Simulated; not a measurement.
The system is BN wire along [110], 8 atoms a period, H-terminated.

The cell holds 16 atoms: 8 H, 4 B and 4 N. Its edges and angles: a = 12.648 Å, b = 11.326 Å, c = 2.626 Å, α = 90.0°, β = 90.0°, γ = 90.0°. Vacuum lies along a and b. The structure's axis is c.

```xyz
16
Lattice="12.6480 0.0000 0.0000 0.0000 11.3260 0.0000 0.0000 0.0000 2.6262" Properties=species:S:1:pos:R:3
H     5.2727    3.3482    0.0000
B     5.8575    4.4009    0.0000
H     3.3987    6.6798    1.3131
H     3.3987    4.6466    1.3131
B     4.0623    5.6632    1.3131
N     6.8368    6.8951    1.3131
N     6.8368    4.4313    1.3131
H     7.3509    7.7828    1.3131
H     7.3509    3.5436    1.3131
B     7.7180    5.6632    1.3131
N     5.0146    5.6632    0.0000
H     5.2727    7.9782    0.0000
B     5.8575    6.9255    0.0000
N     8.6711    5.6632    0.0000
H     9.2928    6.4814    0.0000
H     9.2928    4.8450    0.0000
```

Level of theory: DFT PBE, plane waves, PAW; bands of a perfect wire; PAW set soft_1. Run with cutoff 420 eV, 1×1×31 k-mesh, Fermi-Dirac occupations, smearing width 0.05 eV, PAW set soft 1.

**Question.** Give the electronic bands at this level of theory.

The 40 valence electrons fill 20 bands exactly, which allows a gap. The path shows an indirect gap of 1.44 eV (valence top between Γ and Z, conduction bottom at Γ). The least direct gap is 1.56 eV.

The electronic bands at the labelled points (eV, zero at the Fermi level):

| point | band 17 | band 18 | band 19 | band 20 | band 21 | band 22 | band 23 | band 24 |
| --- | --- | --- | --- | --- | --- | --- | --- | --- |
| Γ | -2.75 | -1.58 | -1.35 | -0.88 | 0.68 | 1.55 | 2.16 | 3.43 |
| halfway | -2.77 | -2.48 | -1.68 | -0.77 | 1.57 | 2.59 | 3.33 | 4.38 |
| Z | -2.96 | -2.26 | -2.05 | -0.80 | 4.24 | 4.54 | 4.75 | 5.29 |

Run time: 17 s on 4 threads of Intel Xeon Platinum 8488C (Sapphire Rapids), shared host (SCF, bands and DOS, PBE, BH2N, 16 atoms, k-mesh 1×1×31, cutoff 420 eV).

[Logs are printed without paths, hosts, clocks, repeated set-up lines and the standing remarks that a program may print on its own settings, such as how far it seeks lower states.]

[Hosts, paths, dates, database ids (printed as entryN), source tags and the programs' standing remarks are cut or masked in the printed files.]
